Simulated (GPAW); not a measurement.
Records of electronic-structure calculations.

Si/V(100): converging a work function. The cell holds 6 atoms: 5 V and 1 Si. Its edges and angles: a = 3.020 Å, b = 3.020 Å, c = 24.812 Å, α = 90.0°, β = 90.0°, γ = 90.0°. Vacuum lies along c. The calculation used GPAW, PAW setups; slab in vacuum (and 1 further level or step) in GPAW 26.7.0, with mode pw, cutoff 400 eV, PBE, k mesh (10, 10), fermi-dirac smearing, smearing width 0.1 eV, nbands 140, dipole on, probe 5.8 Å in one of its runs. The work function, upper and lower face is 5.017 and 3.841 eV. The dipole along the normal is -0.0594 e Å. It took 10 runs, 45 min in all on 1 thread of Arm Neoverse V1, shared host (the runs of this entry). With plane waves and PBE the work function is 5.02 eV on the upper face and 3.84 eV on the lower. The two faces differ by 1.2 eV, the step that the slab's dipole makes (e p/(ε0 A) gives 1.2 eV), so the dipole layer is needed. This run has no spin polarisation, although V can carry a moment. The runs had no spin polarisation, so a magnetic state, which thin layers of d-metal atoms can have, wasn't tested. The in-plane lattice was kept as typed, which isn't the functional's own and leaves some strain; spin-orbit coupling and temperature are left out.

[Hosts, paths, dates, database ids (printed as entryN), source tags and the programs' standing remarks are cut or masked in the printed files.]
